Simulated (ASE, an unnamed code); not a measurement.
# Building 1/2<111> screw dislocation dipole in a Li-Ta solid solution (120 atoms)

The cell is an input for a DFT calculation. Recipe: bcc Li lattice (a = 3.4589 Å, the value set for the mixture), x, y, z along [11-2], [-110], [111], 4 x 5 x 1 period; two opposite 1/2<111> screw dislocations along z, half a cell apart on one glide plane, laid by the isotropic elastic field summed over images, cell tilted by half the Burgers vector; 30 of 120 Li sites given to Ta at random (lattice constant by Vegard's rule between Li and Ta); not relaxed, displaced by a Gaussian of 0.02 Å.

**Question.** Write an ASE script that builds it.

build.py (ASE 3.29.0):

```python
import numpy as np
from ase.build import bulk, make_supercell

u = bulk('Li', 'bcc', a=3.4589)
atoms = make_supercell(u, [[-4, -4, 8], [5, -5, 0], [1, 1, 1]])
atoms.set_cell(atoms.cell.cellpar(), scale_atoms=True)  # standard orientation
Lx, Ly = atoms.cell[0, 0], atoms.cell[1, 1]
be, bs, nu = 0, 2.9955, 0.33  # edge and screw parts of b (A), Poisson ratio
x1, x2, y0 = 9.023, 9.023 + Lx / 2, 11.008  # cores of +b and -b
def field(r):
    w = np.zeros((len(r), 3))
    for m in range(-8, 9):
        for n in range(-8, 9):
            for xc, s in ((x1, 1), (x2, -1)):
                x, y = r[:, 0] - xc - m * Lx, r[:, 1] - y0 - n * Ly; q = x * x + y * y; th = np.arctan2(y, x)
                w[:, 0] += s * be / (2 * np.pi) * (th + x * y / (2 * (1 - nu) * q))
                w[:, 1] -= s * be / (2 * np.pi) * ((1 - 2 * nu) / (4 * (1 - nu)) * np.log(q) + (x * x - y * y) / (4 * (1 - nu) * q))
                w[:, 2] += s * bs / (2 * np.pi) * th
    return w
c = field(np.array([[0.1, y0 + 0.3 * Ly, 0], [Lx + 0.1, y0 + 0.3 * Ly, 0], [0.1, y0 - 0.7 * Ly, 0]]))
r = atoms.positions
w = field(r) - np.outer(r[:, 0] / Lx, c[1] - c[0]) - np.outer(r[:, 1] / Ly, c[0] - c[2])  # make the sum periodic
tilt = -0.5 * np.array([be, 0, bs])  # the dipole's plastic strain
atoms.positions = r + w + np.outer(r[:, 1] / Ly, tilt)
atoms.cell[1] += tilt
rng = np.random.default_rng(1)
sites = rng.permutation([a.index for a in atoms if a.symbol == 'Li'])
new = ['Ta'] * 30
for k, e in zip(sites, new): atoms[k].symbol = e
atoms.rattle(0.02, seed=1)
atoms.wrap()
atoms.write('structure.xyz')
print(atoms.get_chemical_formula(), len(atoms), 'atoms; cell', atoms.cell.cellpar().round(3))
```

```console
$ python build.py
Li90Ta30 120 atoms; cell [33.89  24.504  2.995 93.504 90.    90.   ]
```

The cell holds 120 atoms: 90 Li and 30 Ta. Its edges and angles: a = 33.890 Å, b = 24.504 Å, c = 2.995 Å, α = 93.5°, β = 90.0°, γ = 90.0°. It derives from Li and Ta.

```cif
data_structure
_symmetry_space_group_name_H-M 'P 1'
_symmetry_Int_Tables_number 1
_cell_length_a 33.8902
_cell_length_b 24.5039
_cell_length_c 2.9955
_cell_angle_alpha 93.504
_cell_angle_beta 90.000
_cell_angle_gamma 90.000
_cell_volume 2482.94
loop_
_atom_site_label
_atom_site_type_symbol
_atom_site_fract_x
_atom_site_fract_y
_atom_site_fract_z
_atom_site_occupancy
Li1 Li 0.87596 0.09950 0.17495 1
Li2 Li 0.95770 0.10071 0.48339 1
Li3 Li 0.75103 0.99938 0.16387 1
Li4 Li 0.83319 0.00120 0.47420 1
Li5 Li 0.91648 0.99969 0.82208 1
Ta6 Ta 0.87435 0.29986 0.19459 1
Ta7 Ta 0.95836 0.30048 0.49730 1
Ta8 Ta 0.75068 0.20074 0.27475 1
Ta9 Ta 0.83386 0.19944 0.55108 1
Li10 Li 0.91611 0.19978 0.85439 1
Li11 Li 0.62459 0.09968 0.24399 1
Li12 Li 0.70783 0.09945 0.56161 1
Li13 Li 0.79101 0.10019 0.88005 1
Ta14 Ta 0.50044 0.99984 0.16945 1
Li15 Li 0.58289 0.00138 0.50868 1
Li16 Li 0.66629 0.00016 0.85031 1
Ta17 Ta 0.87507 0.50050 0.10637 1
Ta18 Ta 0.95813 0.49907 0.45126 1
Li19 Li 0.74988 0.40048 0.43264 1
Ta20 Ta 0.83388 0.40023 0.53157 1
Ta21 Ta 0.91622 0.40102 0.82605 1
Li22 Li 0.62482 0.30040 0.43548 1
Ta23 Ta 0.70900 0.30124 0.72894 1
Li24 Li 0.79084 0.29882 0.93993 1
Ta25 Ta 0.50009 0.20072 0.35200 1
Li26 Li 0.58214 0.19975 0.68265 1
Li27 Li 0.66680 0.20062 0.98359 1
Li28 Li 0.37488 0.10015 0.24490 1
Li29 Li 0.45845 0.10010 0.58462 1
Li30 Li 0.54189 0.10010 0.93220 1
Li31 Li 0.25071 0.00015 0.15640 1
Li32 Li 0.33296 0.00035 0.50088 1
Li33 Li 0.41646 0.00004 0.83541 1
Li34 Li 0.87541 0.69963 0.08001 1
Li35 Li 0.95857 0.70049 0.42172 1
Li36 Li 0.75010 0.60061 0.93279 1
Li37 Li 0.83318 0.60003 0.36341 1
Li38 Li 0.91685 0.60069 0.75045 1
Li39 Li 0.62521 0.49893 0.70632 1
Li40 Li 0.70738 0.50092 0.08820 1
Li41 Li 0.79165 0.49937 0.68178 1
Li42 Li 0.50116 0.39848 0.58026 1
Li43 Li 0.58429 0.40028 0.89523 1
Ta44 Ta 0.66718 0.39985 0.21265 1
Li45 Li 0.37427 0.30045 0.42572 1
Li46 Li 0.45797 0.30043 0.77555 1
Li47 Li 0.54214 0.30004 0.11904 1
Ta48 Ta 0.24994 0.20071 0.25511 1
Ta49 Ta 0.33365 0.20011 0.63583 1
Li50 Li 0.41703 0.20019 0.00779 1
Li51 Li 0.12482 0.09801 0.17800 1
Li52 Li 0.20962 0.10036 0.52502 1
Ta53 Ta 0.29159 0.09990 0.88535 1
Li54 Li 0.99934 0.99958 0.13846 1
Ta55 Ta 0.08348 0.99976 0.48304 1
Ta56 Ta 0.16656 0.00081 0.81982 1
Li57 Li 0.87629 0.89845 0.11497 1
Li58 Li 0.95887 0.90207 0.45721 1
Li59 Li 0.75003 0.79981 0.06379 1
Li60 Li 0.83316 0.80056 0.41266 1
Ta61 Ta 0.91592 0.80026 0.77039 1
Li62 Li 0.62576 0.69991 0.93266 1
Li63 Li 0.70867 0.70020 0.30917 1
Li64 Li 0.79162 0.70095 0.69648 1
Ta65 Ta 0.50112 0.60091 0.82130 1
Li66 Li 0.58237 0.60049 0.15906 1
Li67 Li 0.66715 0.60085 0.52044 1
Li68 Li 0.37549 0.49954 0.72936 1
Li69 Li 0.45755 0.49856 0.02152 1
Li70 Li 0.54114 0.49908 0.37732 1
Li71 Li 0.24981 0.39890 0.30078 1
Li72 Li 0.33299 0.39899 0.86716 1
Li73 Li 0.41703 0.39964 0.24113 1
Li74 Li 0.12508 0.30132 0.18895 1
Li75 Li 0.20925 0.30009 0.56557 1
Li76 Li 0.29311 0.29955 0.00863 1
Li77 Li 0.99959 0.19983 0.17272 1
Li78 Li 0.08345 0.20054 0.52240 1
Li79 Li 0.16660 0.19899 0.86093 1
Ta80 Ta 0.04127 0.09863 0.83432 1
Ta81 Ta 0.62471 0.89975 0.09814 1
Li82 Li 0.70751 0.89930 0.44211 1
Li83 Li 0.79203 0.89964 0.79132 1
Li84 Li 0.49923 0.79972 0.01068 1
Li85 Li 0.58169 0.80158 0.35242 1
Li86 Li 0.66605 0.80168 0.70214 1
Ta87 Ta 0.37525 0.69950 0.94903 1
Ta88 Ta 0.45743 0.70065 0.25630 1
Li89 Li 0.54175 0.70098 0.59062 1
Li90 Li 0.25015 0.60023 0.97697 1
Li91 Li 0.33383 0.60126 0.22041 1
Li92 Li 0.41719 0.59928 0.49197 1
Li93 Li 0.12415 0.50101 0.11234 1
Li94 Li 0.20916 0.49936 0.39907 1
Ta95 Ta 0.29172 0.50075 0.48118 1
Li96 Li 0.00012 0.40001 0.14910 1
Li97 Li 0.08267 0.40007 0.48303 1
Ta98 Ta 0.16663 0.40040 0.83292 1
Li99 Li 0.04162 0.29976 0.83644 1
Li100 Li 0.37546 0.89922 0.10393 1
Li101 Li 0.45955 0.89880 0.42319 1
Ta102 Ta 0.54115 0.89977 0.77266 1
Li103 Li 0.25001 0.79943 0.06940 1
Ta104 Ta 0.33298 0.80092 0.37517 1
Li105 Li 0.41749 0.79946 0.70694 1
Li106 Li 0.12549 0.70054 0.08368 1
Ta107 Ta 0.20791 0.69929 0.37878 1
Li108 Li 0.29120 0.70023 0.65497 1
Li109 Li 0.00037 0.60078 0.09987 1
Li110 Li 0.08404 0.59981 0.43890 1
Li111 Li 0.16693 0.60092 0.72506 1
Li112 Li 0.04160 0.50119 0.78574 1
Li113 Li 0.12380 0.89841 0.10467 1
Li114 Li 0.20709 0.89966 0.45754 1
Li115 Li 0.29141 0.90026 0.77377 1
Li116 Li 0.00001 0.79986 0.10699 1
Li117 Li 0.08361 0.79904 0.44430 1
Ta118 Ta 0.16721 0.79984 0.76177 1
Ta119 Ta 0.04125 0.69956 0.76653 1
Li120 Li 0.04155 0.89963 0.78724 1
```

Cost of the run (ASE, building the cell, Li3Ta, 120 atoms): 1 s of wall time on 1 thread of Intel Xeon at 2.80GHz (Skylake/Cascade Lake), shared host.

[Logs are printed without paths, hosts, clocks, repeated set-up lines and the standing remarks that a program may print on its own settings, such as how far it seeks lower states.]

[Hosts, paths, dates, database ids (printed as entryN), source tags and the programs' standing remarks are cut or masked in the printed files.]
